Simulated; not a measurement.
# Stack of 2H-TiI2 under honeycomb AsSb, unshifted in a perpendicular field

Aim: how the stack of 2H-TiI2 under honeycomb AsSb, unshifted screens a field along its normal, and what the field does to its bands. A positive field points along +c.

Calculated with an electronic-structure code; plane-wave DFT, PBE-D4, built-in PAW, in the first sound run; inputs show where later runs differ.

## 1. The structure

The cell holds 5 atoms: 2 I, 1 Ti, 1 Sb and 1 As. Cell: a = 3.862 Å, b = 3.862 Å, c = 47.968 Å, α = 90.0°, β = 90.0°, γ = 120.0°. Regions: layer 1: 2H-TiI2, 3 atoms (2 I and 1 Ti); layer 2: honeycomb AsSb, 2 atoms (1 Sb and 1 As). Vacuum lies along c.

## 2. Relaxation

The starting cell is a guess, so the in-plane lattice and the atoms are relaxed first, with the slab cut off from its images along the normal.

input.yaml reads:

```yaml
crystal:
  lattice:
    - [3.86248, 0.0, 0.0]
    - [-1.93124, 3.3450058016, 0.0]
    - [0.0, 0.0, 47.9676807298]
  atoms:
    - { symbol: I, position: [0.3333333333, 0.6666666667, 0.4117355624] }
    - { symbol: Ti, position: [0.0, 0.0, 0.4513213905] }
    - { symbol: I, position: [0.3333333333, 0.6666666667, 0.4909072186] }
    - { symbol: Sb, position: [0.6666666667, 0.3333333333, 0.5565764349] }
    - { symbol: As, position: [0.3333333333, 0.6666666667, 0.5882644376] }
  periodic: [true, true, false]
kpoints:
  mp_grid: { grid: [12, 12, 1] }
hamiltonian:
  xc: pbe
  dispersion: d4
scf:
  occupations: { method: fermi_dirac, width: 0.05 }
  convergence: { dr2_threshold: 1.0e-09 }
relax:
  f_tol: 0.004
  max_steps: 90
  cell: {}
output:
  write_potential: true
  write_density: true
  volumetric_format: npy
```

On the command line:

```sh
> dft run input.yaml --threads 4 --pin off --max-ram 6144MiB --backend cpu --events-out ev --progress --plain --runs-dir out
```

Numbers of over 12 decimals in the logs are rounded to 6 here.

The program printed:

```text
Warning: relax.cell: scf.convergence.dr2_threshold = 1e-9 eV is looser than the 1.46603820735e-10 eV advised for a relaxation that steers and ends on the stress (1e-10 eV for each atom of the cell: 5, times the square of relax.cell.stress_2d_tol = 0.05 N/m over 18.5 Å (the atoms' height at the walk's start and 5 Å past either face), 2.707e-2 GPa, over a crystal's default 0.05). What an SCF threshold leaves in a stress goes as its square root, and in the free energy as the threshold itself, and one threshold admits the most on a small cell: [figures from the program's tests cut] Set scf.convergence.dr2_threshold to 1.46603820735e-10 eV or tighter. [rest of the remark cut]
Engine: dft, x86_64-unknown-linux-gnu
Pseudopotentials: kind: paw
Pseudopotential: I, paw, valence charge 17, recommended cutoff 420 eV (normal), I.paw
Pseudopotential: Ti, paw, valence charge 12, recommended cutoff 420 eV (normal), Ti.paw
Pseudopotential: Sb, paw, valence charge 15, recommended cutoff 420 eV (normal), Sb.paw
Pseudopotential: As, paw, valence charge 15, recommended cutoff 420 eV (normal), As.paw
Functional definition: PBE
  parameter kappa = 0.804
  parameter beta = 0.066725
  exchange = pbe_x(kappa = kappa, mu = beta*pi^2/3)
  correlation = pbe_c(beta = beta)
Crystal: 5 atoms, lattice volume = 619.743 Å³
Basis set: ecut = 420 eV, 12185 PW (Γ), exchange–correlation on 54×54×648 points (8 copies of the dense FFT grid, shifted against one another)
Bands: 46, of which v1, the nominal top of the filled ones, is band 38 counted from 1 (37 counted from 0)
Symmetry: 6 space group operations
Space group: P3m1 (ITA 156), of the structure as read, at distance tolerance 8.5e-5 Å
k-points: 19 of 144 (time reversal used)
Non-local potential: I, projectors of the file, l = 0: 2, l = 1: 2, l = 2: 2, l = 3: 2
Non-local potential: Ti, projectors of the file, l = 0: 3, l = 1: 2, l = 2: 3, l = 3: 1
Non-local potential: Sb, projectors of the file, l = 0: 2, l = 1: 2, l = 2: 2, l = 3: 2
Non-local potential: As, projectors of the file, l = 0: 2, l = 1: 2, l = 2: 3, l = 3: 1
PAW form: soft (Blöchl's): semilocal exchange-correlation on the pseudo side does not see the compensation charge
PAW one-centre angular grid: I, 590 points (default); XC on 64 Gauss nodes
PAW one-centre angular grid: Ti, 590 points (default); XC on 64 Gauss nodes
PAW one-centre angular grid: Sb, 590 points (default); XC on 64 Gauss nodes
PAW one-centre angular grid: As, 590 points (default); XC on 64 Gauss nodes
Initial density: superposition of atomic densities (neutral atoms: chi_scale 0, normalization atom), corrected by the library's trained network
Initial wavefunctions: pseudopotential atomic-orbital guess
Functional: x = pbe(κ = 0.804, μ = 0.219515), c = pbe(β = 0.066725)
SCF iter   1: F=—  HF=-28869.392339 eV  |F-HF|=—  |Δ(HF+E_count)|=         —  Δρ=1.58e-3  dr2=9.79e-2  ethr=1.77e-3  ⟨swp⟩=18.7  Hψ=5516  notcnv=0
preconditioner: auto → Resta (q_TF=auto, 1.923 Å⁻¹)  ε∞=2.1  [insulator: Δε(μ)=0.582 eV  Ē_g=7.522 eV  σ=0.050 eV  W_gap=0.99  n_scr=70 (ndim 8)  ℏωp=7.9 eV  f_vac=0.744  D(μ)=0.02/eV (n_scr^D=0)  ε∞_Penn≈2.1  vacuum switching on, ρ_ref=4.1e-3 e/Å³]
SCF iter   2: F=—  HF=-28869.404414 eV  |F-HF|=—  |Δ(HF+E_count)|=   1.21e-2  Δρ=2.38e-3  dr2=3.33e-1  ethr=1.29e-4  ⟨swp⟩=5.0  Hψ=1849  notcnv=0
preconditioner: auto → LDOS  [metal: Δε(μ)=0.067 eV  Ē_g=7.555 eV  σ=0.050 eV  W_gap=0.30  n_scr=70 (ndim 8)  ℏωp=7.9 eV  f_vac=0.743  D(μ)=0.80/eV (n_scr^D=6)  β→1.0]
SCF iter   3: F=—  HF=-28869.388707 eV  |F-HF|=—  |Δ(HF+E_count)|=   1.57e-2  Δρ=1.04e-3  dr2=3.19e-2  ethr=1.29e-4  ⟨swp⟩=5.1  Hψ=1536  notcnv=0
SCF iter   4: F=—  HF=-28869.383704 eV  |F-HF|=—  |Δ(HF+E_count)|=   5.00e-3  Δρ=2.68e-4  dr2=2.49e-3  ethr=4.20e-5  ⟨swp⟩=3.3  Hψ=1557  notcnv=0
SCF iter   5: F=—  HF=-28869.383522 eV  |F-HF|=—  |Δ(HF+E_count)|=   1.82e-4  Δρ=9.69e-5  dr2=1.87e-4  ethr=3.28e-6  ⟨swp⟩=2.9  Hψ=1235  notcnv=0
SCF iter   6: F=—  HF=-28869.383504 eV  |F-HF|=—  |Δ(HF+E_count)|=   1.76e-5  Δρ=3.89e-5  dr2=3.82e-5  ethr=2.46e-7  ⟨swp⟩=3.1  Hψ=1311  notcnv=0
SCF iter   7: F=—  HF=-28869.383499 eV  |F-HF|=—  |Δ(HF+E_count)|=   5.22e-6  Δρ=1.81e-5  dr2=1.35e-5  ethr=5.02e-8  ⟨swp⟩=2.7  Hψ=1155  notcnv=0
SCF iter   8: F=—  HF=-28869.383499 eV  |F-HF|=—  |Δ(HF+E_count)|=   3.27e-7  Δρ=6.97e-6  dr2=4.64e-7  ethr=1.77e-8  ⟨swp⟩=2.5  Hψ=1105  notcnv=0
SCF iter   9: F=—  HF=-28869.383606 eV  |F-HF|=—  |Δ(HF+E_count)|=   1.07e-4  Δρ=2.74e-6  dr2=6.89e-8  ethr=6.11e-10  ⟨swp⟩=3.1  Hψ=1524  notcnv=0
SCF iter  10: F=—  HF=-28869.383606 eV  |F-HF|=—  |Δ(HF+E_count)|=   8.28e-8  Δρ=8.73e-7  dr2=7.18e-9  ethr=9.06e-11  ⟨swp⟩=2.6  Hψ=1715  notcnv=0
SCF iter  11: F=-28869.383606 eV  HF=-28869.383606 eV  |F-HF|=1.43e-9  |Δ(HF+E_count)|=   9.94e-9  Δρ=1.93e-7  dr2=2.39e-10  ethr=1.32e-12  ⟨swp⟩=9.7  Hψ=6370  notcnv=0
SCF 1 converged in 11 iterations: F = -28869.383606 eV  dr2 = 2.39e-10
  greatest PAW one-centre occupation: 0.999 electrons in one spin orbital (limit 2), on the As atom at site 4 (counted from 0), in its partial waves of l = 2
relax step   1: F+E_penalty+E_count = -28869.38360575 eV  Δ(F+E_penalty+E_count) = +0.000e0 eV  max|allowed force component| = 9.610e-1 eV/Å  Δτ_max = 0.0000 Å  P = -3.889 N/m  Ω = 619.743 Å³  fix = [c, alpha, beta]  reactions: c -0.000 N/m  (11 SCF iters, accepted)
Crystal: 5 atoms, lattice volume = 609.337 Å³
Basis set: ecut = 420 eV, 11873 PW (Γ), exchange–correlation on 54×54×648 points (8 copies of the dense FFT grid, shifted against one another)
Initial density: handed on by an earlier stage of this run
Initial wavefunctions: those handed on with the density
iter 1 solved again at ethr=4.62e-4 eV; its pass at ethr=3.10e-3 eV (dr2=3.51e-1 eV) is discarded
SCF iter   1: F=—  HF=-28869.565394 eV  |F-HF|=—  |Δ(HF+E_count)|=         —  Δρ=5.17e-3  dr2=3.52e-1  ethr=4.62e-4  ⟨swp⟩=2.4  Hψ=6271  notcnv=0
preconditioner: auto → Resta (q_TF=auto, 1.928 Å⁻¹)  ε∞=2.1  [insulator: Δε(μ)=0.478 eV  Ē_g=7.753 eV  σ=0.050 eV  W_gap=0.98  n_scr=58 (ndim 8)  ℏωp=8.0 eV  f_vac=0.746  D(μ)=0.02/eV (n_scr^D=0)  ε∞_Penn≈2.1  vacuum switching on, ρ_ref=4.4e-3 e/Å³]
SCF iter   2: F=—  HF=-28869.616932 eV  |F-HF|=—  |Δ(HF+E_count)|=   5.15e-2  Δρ=7.90e-3  dr2=1.65e0  ethr=4.62e-4  ⟨swp⟩=5.2  Hψ=2037  notcnv=0  recentre
preconditioner: auto → LDOS  [metal: Δε(μ)=0.047 eV  Ē_g=8.032 eV  σ=0.050 eV  W_gap=0.23  n_scr=58 (ndim 8)  ℏωp=8.0 eV  f_vac=0.746  D(μ)=2.49/eV (n_scr^D=12)  β→1.0]
[...]
SCF iter  12: F=-28869.577083 eV  HF=-28869.577083 eV  |F-HF|=6.11e-10  |Δ(HF+E_count)|=   1.71e-9  Δρ=6.82e-8  dr2=4.07e-11  ethr=1.32e-12  ⟨swp⟩=10.5  Hψ=4962  notcnv=0
SCF 3 converged in 12 iterations: F = -28869.577083 eV  dr2 = 4.07e-11
relax step   3: F+E_penalty+E_count = -28869.57708274 eV  Δ(F+E_penalty+E_count) = -5.863e-2 eV  max|allowed force component| = 2.400e-1 eV/Å  Δτ_max = 0.1000 Å  P = -0.851 N/m  Ω = 593.033 Å³  energy of the carried Pulay correction = +8.528e-4 eV  fix = [c, alpha, beta]  reactions: c -0.000 N/m  (12 SCF iters, accepted)
[...]
relax step   4: F+E_penalty+E_count = -28869.58173728 eV  Δ(F+E_penalty+E_count) = -4.655e-3 eV  max|allowed force component| = 9.519e-2 eV/Å  Δτ_max = 0.0232 Å  P = -0.182 N/m  Ω = 588.432 Å³  energy of the carried Pulay correction = +1.003e-3 eV  fix = [c, alpha, beta]  reactions: c -0.000 N/m  (10 SCF iters, accepted)
[...]
relax step   5: F+E_penalty+E_count = -28869.58215061 eV  Δ(F+E_penalty+E_count) = -4.133e-4 eV  max|allowed force component| = 5.645e-2 eV/Å  Δτ_max = 0.0083 Å  P = -0.114 N/m  Ω = 587.933 Å³  energy of the carried Pulay correction = +1.020e-3 eV  fix = [c, alpha, beta]  reactions: c -0.000 N/m  (10 SCF iters, accepted)
[...]
relax step   6: F+E_penalty+E_count = -28869.58246541 eV  Δ(F+E_penalty+E_count) = -3.148e-4 eV  max|allowed force component| = 2.303e-3 eV/Å  Δτ_max = 0.0122 Å  P = -0.007 N/m  Ω = 587.151 Å³  energy of the carried Pulay correction = +1.046e-3 eV  fix = [c, alpha, beta]  reactions: c -0.000 N/m  (9 SCF iters, accepted)
[...]
relax step   7: F+E_penalty+E_count = -28869.58247365 eV  Δ(F+E_penalty+E_count) = -8.241e-6 eV  max|allowed force component| = 2.324e-3 eV/Å  Δτ_max = 0.0043 Å  P = -0.005 N/m  Ω = 587.082 Å³  energy of the carried Pulay correction = +1.048e-3 eV  fix = [c, alpha, beta]  reactions: c -0.000 N/m  (8 SCF iters, accepted)
Initial wavefunctions: pseudopotential atomic-orbital guess (no wavefunctions were taken with the density)
iter 1 solved again at ethr=1.35e-6 eV; its pass at ethr=3.10e-3 eV (dr2=1.03e-3 eV) is discarded
SCF iter   1: F=—  HF=-28869.581216 eV  |F-HF|=—  |Δ(HF+E_count)|=         —  Δρ=2.31e-5  dr2=5.37e-7  ethr=1.35e-6  ⟨swp⟩=5.1  Hψ=8329  notcnv=0
eigensolver tolerance schedule: the retry pair's looser diagonalisation over-reported the residual by 1914.60 of it (diagonalisation noise at 5.09 of the residual, at the tolerance the schedule requests for it); recorded, not acted on — ethr = c·dr2/N_el stays at c = 1.0e-1
preconditioner: auto → LDOS  [insulator: Δε(μ)=0.346 eV  Ē_g=7.866 eV  σ=0.050 eV  W_gap=0.93  n_scr=46 (ndim 8)  ℏωp=8.1 eV  f_vac=0.741  D(μ)=0.08/eV (n_scr^D=2)  ε∞_Penn≈2.1  β→1.0]
SCF iter   2: F=—  HF=-28869.581326 eV  |F-HF|=—  |Δ(HF+E_count)|=   1.10e-4  Δρ=9.45e-6  dr2=6.10e-7  ethr=7.06e-10  ⟨swp⟩=5.3  Hψ=2828  notcnv=0
SCF iter   3: F=—  HF=-28869.581326 eV  |F-HF|=—  |Δ(HF+E_count)|=   1.59e-7  Δρ=5.12e-6  dr2=5.42e-7  ethr=7.06e-10  ⟨swp⟩=3.1  Hψ=1627  notcnv=0
SCF iter   4: F=—  HF=-28869.581326 eV  |F-HF|=—  |Δ(HF+E_count)|=   1.64e-8  Δρ=1.42e-6  dr2=1.70e-8  ethr=7.06e-10  ⟨swp⟩=2.8  Hψ=1149  notcnv=0
SCF iter   5: F=—  HF=-28869.581326 eV  |F-HF|=—  |Δ(HF+E_count)|=   5.18e-9  Δρ=3.87e-7  dr2=4.43e-9  ethr=2.24e-11  ⟨swp⟩=3.4  Hψ=1764  notcnv=0
SCF iter   6: F=—  HF=-28869.581326 eV  |F-HF|=—  |Δ(HF+E_count)|=   2.27e-9  Δρ=1.89e-7  dr2=1.37e-9  ethr=5.83e-12  ⟨swp⟩=3.8  Hψ=1726  notcnv=0
SCF iter   7: F=-28869.581326 eV  HF=-28869.581326 eV  |F-HF|=2.62e-10  |Δ(HF+E_count)|=   2.46e-9  Δρ=7.88e-8  dr2=5.22e-10  ethr=1.32e-12  ⟨swp⟩=15.8  Hψ=5967  notcnv=0
SCF 8 converged in 7 iterations: F = -28869.581326 eV  dr2 = 5.22e-10
relax step   8: F+E_penalty+E_count = -28869.58132579 eV  Δ(F+E_penalty+E_count) = +1.148e-3 eV  max|allowed force component| = 2.184e-3 eV/Å  Δτ_max = 0.0000 Å  P = -0.002 N/m  Ω = 587.082 Å³  fix = [c, alpha, beta]  reactions: c -0.000 N/m  stress off target by 1.61e-3 N/m on what of the cell is left free  SCF on the basis re-selected at this cell (its energy is not comparable with the rows above)  (7 SCF iters)
basis re-selected at this cell: Δ(F+E_penalty+E_count) = +1.148e-3 eV, ΔP = +0.004 N/m vs the last step (what re-selecting the basis moved, of the pressure what is left beyond the Pulay correction that the steps carried, after the strain that the cell walked since its last selection, with what the two solves' SCF thresholds leave and, on support functions, any second-order correction that the steps lacked; it is no m [...]
WARN: The output density's exchange-correlation potential varies sharply where the density is thin. Do not read a vacuum level from v_tot or v_xc, or from such a field of the output density. On a cell that repeats whose density bears no net charge and no dipole along the vacuum's axis use v_es (v_loc + v_h of the components); under efield.dipole_correction with no amplitude use v_es + v_field, which holds any externa [...]
SCF converged after 7 iterations
Free energy (F): -28869.581326 eV
Harris-Foulkes:  -28869.581326 eV  (|F-HF|=2.62e-10)
Internal energy: -28869.580265 eV  (E = F + TS)
E sigma→0 (E₀):  -28869.580795 eV
Entropy (-TS):   -0.001061 eV (-0.212 meV/atom)
Fermi energy:    -3.772801 eV
--- Per-component energies (eV) ---
  E_band       = -2366.858064
  E_kinetic    = 960.738580
  E_local      = -362034.707226  (includes V_loc(G=0)·N_el)
  E_nonlocal   = -479.645809
  E_hartree    = 180504.069344
  E_xc         = -571.259042
  E_vxc        = -554.635563  (∫ρ·V_xc dr)
  E_paw        = -17091.072995  (= ΣΔE_a)
  E_vpaw       = -1266.753035  (= ΣTr[D̂ρ^β])
  E_aug_tail   = 0.000094  (compensation charges beyond the density's cutoff)
  E_ewald      = 169843.923803
  E_disp       = -1.627015  (pairwise vdW)
  E_smearing   = -0.001061  (= −TS)
  E_closure    = -0.000000  (closes the sum)
  Σ components = -28869.581326   (vs F -28869.581326, Δ=0.00e0)
--- Forces (eV/Å), atoms counted from 1 ---
  atom   1  I     -0.00000000    -0.00000000     0.00043965
  atom   2  Ti     0.00000000     0.00000000    -0.00169225
  atom   3  I      0.00000000    -0.00000000     0.00172336
  atom   4  Sb     0.00000000     0.00000000     0.00171369
  atom   5  As     0.00000000    -0.00000000    -0.00218423
  max |Σ_I F_I| component: 2.18e-7 eV/Å
--- 2D stress c σ (N/m, compression-positive) ---
       -0.001606       0.000000      -0.000000
        0.000000      -0.001606      -0.000000
       -0.000000      -0.000000      -0.000000
  P = ½ c Tr σ = -0.0016 N/m
--- Band table (eV; the first three rows and the last of 19) ---
  k-point 0: bands = [... 34 lower, -5.5202, -4.7765, -4.7765, -4.0719, -2.9659, -2.9659, -2.8828, -2.8828, ... 4 higher]
  k-point 1: bands = [... 34 lower, -5.6076, -5.4655, -4.9709, -4.0848, -3.0123, -2.9780, -2.9235, -2.8748, ... 4 higher]
  k-point 2: bands = [... 34 lower, -6.5419, -5.4319, -5.4057, -4.2157, -3.0996, -3.0047, -2.9936, -2.6729, ... 4 higher]
  k-point 18: bands = [... 34 lower, -7.4030, -6.8875, -6.8113, -3.9205, -3.5562, -3.2455, -2.7029, -2.4981, ... 4 higher]
  the weakly bound empty levels are not read free of the cell's end (no_gap_told)
--- Relaxed structure (7 steps of the walk, 7 accepted, 1 SCFs on fresh bases) ---
  F+E_penalty+E_count = -28869.58132579 eV   max|allowed force component| = 2.184e-3 eV/Å   (the final SCF, on the basis selected at the relaxed cell)
  cell:  # Å, volume = 587.0815 Å³
    - [3.759322, -3.8176143140938346e-18, 0]
    - [-1.879661, 3.255668, 0]
    - [0, 0, 47.9676807298]
  atoms:
    - { symbol: I, position: [0.333333, 0.666667, 0.412644] }
    - { symbol: Ti, position: [-1.5383239010327358e-17, -2.886579863967246e-17, 0.450059] }
    - { symbol: I, position: [0.333333, 0.666667, 0.487401] }
    - { symbol: Sb, position: [0.666667, 0.333333, 0.558308] }
    - { symbol: As, position: [0.333333, 0.666667, 0.590393] }
```

Wall time 3.3 min (4 threads of Intel Xeon Platinum 8175M at 2.50GHz (Skylake/Cascade Lake), shared host); peak memory 1.4 GiB; 13 min of CPU time.

Relaxation path:

```csv
step,energy less that of the first step (eV),largest force component (eV/Å),volume (Å³)
1,0.0000,0.9610,619.74
2,-0.1348,0.4780,609.34
3,-0.1935,0.2400,593.03
4,-0.1981,0.0952,588.43
5,-0.1985,0.0565,587.93
6,-0.1989,0.0023,587.15
7,-0.1989,0.0023,587.08
8*,-0.1977,0.0022,587.08
```

Relaxation steps marked * repeat the geometry before them on a plane-wave basis chosen anew for their cell, so energy and pressure can jump there.

Forces are held to the 6 operations that the run works with; a distortion that breaks them can't arise in this run.

```csv
cell as run,before,after,change
a (Å),3.862,3.759,-2.7 %
b (Å),3.862,3.759,-2.7 %
```

The atoms that moved most (Å, along periodic axes as changes of fractional coordinates times the final cell, across vacuum about the mean position):

```csv
atom,dx,dy,dz,length
I3,0.000,0.000,-0.168,0.168
As5,0.000,0.000,0.102,0.102
Sb4,0.000,0.000,0.083,0.083
Ti2,0.000,0.000,-0.061,0.061
I1,0.000,0.000,0.044,0.044
```

The relaxed structure:

```xyz
5
Lattice="3.7593 0.0000 0.0000 -1.8797 3.2557 0.0000 0.0000 0.0000 47.9677" Properties=species:S:1:pos:R:3
I     0.0000    2.1704   19.7936
Ti    0.0000    0.0000   21.5883
I     0.0000    2.1704   23.3795
Sb    1.8797    1.0852   26.7808
As    0.0000    2.1704   28.3198
```

Numbers from this step:

* energy at zero smearing: -28869.5808 eV

The lattice constant a goes from 3.862 to 3.759 Å.

(Continued in part 2 of 3.)

[Logs are printed without paths, hosts, clocks, repeated set-up lines and the standing remarks that a program may print on its own settings, such as how far it seeks lower states.]

[Hosts, paths, dates, database ids (printed as entryN), source tags and the programs' standing remarks are cut or masked in the printed files.]

[Maps of the electrostatic potential energy from the program leave out the sawtooth potential of an applied field or a dipole correction, so their vacuum need not be flat; planar profiles and work functions include it.]
